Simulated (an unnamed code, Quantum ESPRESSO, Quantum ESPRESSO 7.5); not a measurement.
# Si chain with one bond drawn out by 0.6 Å: convergence of pwcond's basis

Wanted: accuracy against time for the layer-matching basis. The junction: Si chain with one bond drawn out by 0.6 Å.

Calculated with Quantum ESPRESSO 7.5; plane-wave DFT, PBE, GBRV ultrasoft pseudopotentials (cross-check by the unnamed code with PAW datasets).

## 1. Starting point

The cell holds 10 atoms: 10 Si. Its edges and angles: a = 7.500 Å, b = 7.500 Å, c = 22.600 Å, α = 90.0°, β = 90.0°, γ = 90.0°. Regions: left lead, 5 atoms (5 Si); right lead, 5 atoms (5 Si). Vacuum lies along a and b. The structure is stacked along c, and the current runs across the ab planes.

## 2. SCF with pw.x

One periodic cell holds a stretch of lead, the junction and more lead; the atoms stay as built.

Input file scf.in:

```
&control
  prefix = 'scf'
  outdir = './out'
  pseudo_dir = './pseudo'
  calculation = 'scf'
  tprnfor = .true.
/
&system
  ibrav = 0
  nat = 10
  ntyp = 1
  ecutwfc = 34
  ecutrho = 170
  occupations = 'smearing'
  smearing = 'mv'
  degauss = 0.01
/
&electrons
  conv_thr = 1e-07
  mixing_beta = 0.25
  electron_maxstep = 120
  mixing_mode = 'local-TF'
/
ATOMIC_SPECIES
  Si  28.0850  si_pbe_v1.uspp.F.UPF
CELL_PARAMETERS angstrom
  7.50000000000000 0.00000000000000 0.00000000000000
  0.00000000000000 7.50000000000000 0.00000000000000
  0.00000000000000 0.00000000000000 22.60000000000000
ATOMIC_POSITIONS crystal
  Si  0.500000000000 0.500000000000 0.000000000000
  Si  0.500000000000 0.500000000000 0.097345132743
  Si  0.500000000000 0.500000000000 0.194690265487
  Si  0.500000000000 0.500000000000 0.292035398230
  Si  0.500000000000 0.500000000000 0.389380530973
  Si  0.500000000000 0.500000000000 0.513274336283
  Si  0.500000000000 0.500000000000 0.610619469027
  Si  0.500000000000 0.500000000000 0.707964601770
  Si  0.500000000000 0.500000000000 0.805309734513
  Si  0.500000000000 0.500000000000 0.902654867257
K_POINTS automatic
  1 1 3 0 0 0
```

Started as:

```
> OMP_NUM_THREADS=1 mpirun -n 4 pw.x -nk 1 -in scf.in > scf.out
```

Log:

```text
Program PWSCF v.7.5 starts
[citation notice left out]

     Parallel version (MPI & OpenMP), running on       4 processor cores
     Number of MPI processes:                 4
     Threads/MPI process:                     1

     MPI processes distributed on     1 nodes
[...]
Current dimensions of program PWSCF are:
     Max number of different atomic species (ntypx) = 10
     Max number of k-points (npk) =  40000
     Max angular momentum in pseudopotentials (lmaxx) =  4
     Message from routine setup:
     using ibrav=0 with symmetry is DISCOURAGED, use correct ibrav instead

     R & G space division:  proc/nbgrp/npool/nimage =       4
     Subspace diagonalization in iterative solution of the eigenvalue problem:
     a serial algorithm will be used

     Parallelization info
     --------------------
     sticks:   dense  smooth     PW     G-vecs:    dense   smooth      PW
     Min         677     544    138                80289    57448    7366
     Max         678     545    139                80304    57457    7375
     Sum        2709    2177    553               321173   229807   29479

     Using Slab Decomposition

     bravais-lattice index     =            0
     lattice parameter (alat)  =      14.1729  a.u.
     unit-cell volume          =    8578.8202 (a.u.)^3
     number of atoms/cell      =           10
     number of atomic types    =            1
     number of electrons       =        40.00
     number of Kohn-Sham states=           24
     kinetic-energy cutoff     =      34.0000  Ry
     charge density cutoff     =     170.0000  Ry
     scf convergence threshold =      1.0E-07
     mixing beta               =       0.2500
     number of iterations used =            8  local-TF  mixing
     Exchange-correlation= SLA  PW   PBE  PBE
                           (   1   4   3   4   0   0   0)

     celldm(1)=  14.172946  celldm(2)=   0.000000  celldm(3)=   0.000000
     celldm(4)=   0.000000  celldm(5)=   0.000000  celldm(6)=   0.000000

     crystal axes: (cart. coord. in units of alat)
               a(1) = (   1.000000   0.000000   0.000000 )
               a(2) = (   0.000000   1.000000   0.000000 )
               a(3) = (   0.000000   0.000000   3.013333 )

     reciprocal axes: (cart. coord. in units 2 pi/alat)
               b(1) = (  1.000000  0.000000  0.000000 )
               b(2) = (  0.000000  1.000000  0.000000 )
               b(3) = (  0.000000  0.000000  0.331858 )

     PseudoPot. # 1 for Si read from file:
     ./pseudo/si_pbe_v1.uspp.F.UPF
     Pseudo is Ultrasoft + core correction, Zval =  4.0
     Generated by new atomic code, or converted to UPF format
     Using radial grid of  899 points,  6 beta functions with:
                l(1) =   0
                l(2) =   0
                l(3) =   1
                l(4) =   1
                l(5) =   2
                l(6) =   2
     Q(r) pseudized with  8 coefficients,  rinner =    0.900   0.900   0.900
                                                       0.900   0.900

     atomic species   valence    mass     pseudopotential
     Si                4.00    28.08500     Si( 1.00)

      8 Sym. Ops. (no inversion) found

   Cartesian axes

     site n.     atom                  positions (alat units)
         1        Si     tau(   1) = (   0.5000000   0.5000000   0.0000000  )
         2        Si     tau(   2) = (   0.5000000   0.5000000   0.2933333  )
         3        Si     tau(   3) = (   0.5000000   0.5000000   0.5866667  )
         4        Si     tau(   4) = (   0.5000000   0.5000000   0.8800000  )
         5        Si     tau(   5) = (   0.5000000   0.5000000   1.1733333  )
         6        Si     tau(   6) = (   0.5000000   0.5000000   1.5466667  )
         7        Si     tau(   7) = (   0.5000000   0.5000000   1.8400000  )
         8        Si     tau(   8) = (   0.5000000   0.5000000   2.1333333  )
         9        Si     tau(   9) = (   0.5000000   0.5000000   2.4266667  )
        10        Si     tau(  10) = (   0.5000000   0.5000000   2.7200000  )

     number of k points=     2  Marzari-Vanderbilt smearing, width (Ry)=  0.0100
                       cart. coord. in units 2pi/alat
        k(    1) = (   0.0000000   0.0000000   0.0000000), wk =   0.6666667
        k(    2) = (   0.0000000   0.0000000   0.1106195), wk =   1.3333333

     Dense  grid:   321173 G-vectors     FFT dimensions: (  60,  60, 180)

     Smooth grid:   229807 G-vectors     FFT dimensions: (  54,  54, 160)

     Estimated max dynamical RAM per process >     335.82 MB

     Estimated total dynamical RAM >       1.31 GB

     Initial potential from superposition of free atoms

     starting charge      39.9933, renormalised to      40.0000

     negative rho (up, down):  1.721E-05 0.000E+00
     Starting wfcs are   40 randomized atomic wfcs

     total cpu time spent up to now is        1.0 secs

     per-process dynamical memory:    71.9 Mb

     Self-consistent Calculation

     iteration #  1     ecut=    34.00 Ry     beta= 0.25
     Davidson diagonalization with overlap
     ethr =  1.00E-02,  avg # of iterations =  2.0

     Threshold (ethr) on eigenvalues was too large:
     Diagonalizing with lowered threshold

     Davidson diagonalization with overlap
     ethr =  9.29E-04,  avg # of iterations =  1.0

     negative rho (up, down):  2.454E-07 0.000E+00

     total cpu time spent up to now is        3.7 secs

     total energy              =     -94.51166752 Ry
     estimated scf accuracy    <       0.40282708 Ry

     iteration #  2     ecut=    34.00 Ry     beta= 0.25
[...]
negative rho (up, down):  1.006E-08 0.000E+00

[...]
total energy              =     -94.40515885 Ry
     estimated scf accuracy    <       0.27290426 Ry

     iteration #  3     ecut=    34.00 Ry     beta= 0.25
[...]
total energy              =     -94.44385465 Ry
     estimated scf accuracy    <       0.06102751 Ry

     iteration #  4     ecut=    34.00 Ry     beta= 0.25
[...]
total energy              =     -94.43649000 Ry
     estimated scf accuracy    <       0.02946275 Ry

     iteration #  5     ecut=    34.00 Ry     beta= 0.25
[...]
total energy              =     -94.43513506 Ry
     estimated scf accuracy    <       0.01547656 Ry

     iteration #  6     ecut=    34.00 Ry     beta= 0.25
[...]
total energy              =     -94.43691812 Ry
     estimated scf accuracy    <       0.00802536 Ry

     iteration #  7     ecut=    34.00 Ry     beta= 0.25
[...]
total energy              =     -94.43713750 Ry
     estimated scf accuracy    <       0.00208163 Ry

     iteration #  8     ecut=    34.00 Ry     beta= 0.25
[...]
negative rho (up, down):  9.976E-06 0.000E+00

[...]
total energy              =     -94.43692702 Ry
     estimated scf accuracy    <       0.00084190 Ry

     iteration #  9     ecut=    34.00 Ry     beta= 0.25
[...]
negative rho (up, down):  8.087E-07 0.000E+00

[...]
total energy              =     -94.43715637 Ry
     estimated scf accuracy    <       0.00059242 Ry

     iteration # 10     ecut=    34.00 Ry     beta= 0.25
[...]
negative rho (up, down):  1.995E-05 0.000E+00

[...]
total energy              =     -94.43723699 Ry
     estimated scf accuracy    <       0.00032534 Ry

     iteration # 11     ecut=    34.00 Ry     beta= 0.25
[...]
negative rho (up, down):  1.609E-05 0.000E+00

[...]
total energy              =     -94.43729008 Ry
     estimated scf accuracy    <       0.00006868 Ry

     iteration # 12     ecut=    34.00 Ry     beta= 0.25
[...]
negative rho (up, down):  5.285E-06 0.000E+00

[...]
total energy              =     -94.43728236 Ry
     estimated scf accuracy    <       0.00013600 Ry

     iteration # 13     ecut=    34.00 Ry     beta= 0.25
[...]
negative rho (up, down):  4.160E-05 0.000E+00

[...]
total energy              =     -94.43727064 Ry
     estimated scf accuracy    <       0.00006409 Ry

     iteration # 14     ecut=    34.00 Ry     beta= 0.25
[...]
negative rho (up, down):  3.147E-05 0.000E+00

[...]
total energy              =     -94.43728999 Ry
     estimated scf accuracy    <       0.00003036 Ry

[...]
iteration # 17     ecut=    34.00 Ry     beta= 0.25
[...]
negative rho (up, down):  5.017E-05 0.000E+00

[...]
total energy              =     -94.43728386 Ry
     estimated scf accuracy    <       0.00000223 Ry

     iteration # 18     ecut=    34.00 Ry     beta= 0.25
[...]
negative rho (up, down):  4.945E-05 0.000E+00

[...]
total energy              =     -94.43728447 Ry
     estimated scf accuracy    <       0.00000054 Ry

     iteration # 19     ecut=    34.00 Ry     beta= 0.25
[...]
negative rho (up, down):  4.498E-05 0.000E+00

[...]
total energy              =     -94.43728441 Ry
     estimated scf accuracy    <       0.00000076 Ry

     iteration # 20     ecut=    34.00 Ry     beta= 0.25
[...]
negative rho (up, down):  4.724E-05 0.000E+00

[...]
total energy              =     -94.43728442 Ry
     estimated scf accuracy    <       0.00000033 Ry

     iteration # 21     ecut=    34.00 Ry     beta= 0.25
[...]
negative rho (up, down):  4.742E-05 0.000E+00

[...]
total energy              =     -94.43728440 Ry
     estimated scf accuracy    <       0.00000043 Ry

     iteration # 22     ecut=    34.00 Ry     beta= 0.25
[...]
negative rho (up, down):  5.009E-05 0.000E+00

[...]
total energy              =     -94.43728438 Ry
     estimated scf accuracy    <       0.00000033 Ry

     iteration # 23     ecut=    34.00 Ry     beta= 0.25
[...]
negative rho (up, down):  5.229E-05 0.000E+00

[...]
total energy              =     -94.43728436 Ry
     estimated scf accuracy    <       0.00000026 Ry

     iteration # 24     ecut=    34.00 Ry     beta= 0.25
[...]
negative rho (up, down):  4.633E-05 0.000E+00

[...]
End of self-consistent calculation

          k = 0.0000 0.0000 0.0000 ( 28775 PWs)   bands (ev):

   -12.6483 -12.4116 -12.1219 -11.5137 -11.2173 -10.2122  -9.7672  -8.3815
    -7.8857  -6.4613  -4.7431  -4.5884  -4.5884  -4.3603  -4.3603  -4.1446
    -4.1446  -3.5137  -3.5137  -3.3345  -3.3345  -2.8783  -2.2894  -2.2623

          k = 0.0000 0.0000 0.1106 ( 28687 PWs)   bands (ev):

   -12.6427 -12.4369 -12.0622 -11.6508 -11.0234 -10.4637  -9.4683  -8.7428
    -7.5057  -6.7115  -4.5785  -4.5785  -4.4721  -4.4055  -4.4055  -4.0480
    -4.0480  -3.7189  -3.7189  -3.4091  -3.0726  -3.0726  -2.5692  -2.5692

     the Fermi energy is    -3.3130 ev

!    total energy              =     -94.43728429 Ry
     estimated scf accuracy    <       0.00000009 Ry
     smearing contrib. (-TS)   =       0.00017705 Ry
     internal energy E=F+TS    =     -94.43746134 Ry

     The total energy is F=E-TS. E is the sum of the following terms:
     one-electron contribution =     -83.46999221 Ry
     hartree contribution      =      46.49793217 Ry
     xc contribution           =     -41.12130951 Ry
     ewald contribution        =     -16.34409178 Ry

     convergence has been achieved in  24 iterations

     negative rho (up, down):  4.633E-05 0.000E+00

     Forces acting on atoms (cartesian axes, Ry/au):

     atom    1 type  1   force =     0.00000000    0.00000000    0.01582419
     atom    2 type  1   force =     0.00000000    0.00000000   -0.00217368
     atom    3 type  1   force =     0.00000000    0.00000000   -0.00251036
     atom    4 type  1   force =     0.00000000    0.00000000    0.00208379
     atom    5 type  1   force =     0.00000000    0.00000000    0.02323644
     atom    6 type  1   force =     0.00000000    0.00000000   -0.02322381
     atom    7 type  1   force =     0.00000000    0.00000000   -0.00210112
     atom    8 type  1   force =     0.00000000    0.00000000    0.00251868
     atom    9 type  1   force =     0.00000000    0.00000000    0.00216873
     atom   10 type  1   force =     0.00000000    0.00000000   -0.01582285

     Total force =     0.040136     Total SCF correction =     0.000335

[...]
=------------------------------------------------------------------------------=
   JOB DONE.
=------------------------------------------------------------------------------=
```

It took 42 s on 4 MPI ranks of Arm Neoverse V2, shared host; peak memory 1.4 GiB; 2.8 min of CPU time.

Numbers from this step:

```
free energy  : -1284.8847 eV
Fermi energy : -3.313 eV
```

The program's own clock; routines nest. Time by routine:

```
     routine  wall time (s)  calls
       PWSCF          41.41      1
   electrons          39.78      1
     c_bands           14.4     25
     cegterg          13.25     50
       h_psi          10.66    137
    sum_band           9.56     25
        fftw           8.76   6700
     mix_rho           8.28     25
    vloc_psi           7.71    137
        newd           6.45     25
        ffts           4.88   2625
      calbec           2.19    195
       s_psi           1.47    137
h_psi:calbec           1.47    137
```

The run needed 24 iterations to bring the estimated error under 1e-07 Ry; the largest force on any atom, held or free, is 0.60 eV/Å.

(Continued in part 2 of 5.)

[Logs are printed without paths, hosts, clocks, repeated set-up lines and the standing remarks that a program may print on its own settings, such as how far it seeks lower states.]

[Hosts, paths, dates, database ids (printed as entryN), source tags and the programs' standing remarks are cut or masked in the printed files.]

[Maps of the electrostatic potential energy from the unnamed code leave out the sawtooth potential of an applied field or a dipole correction, so their vacuum need not be flat; planar profiles and work functions include it.]
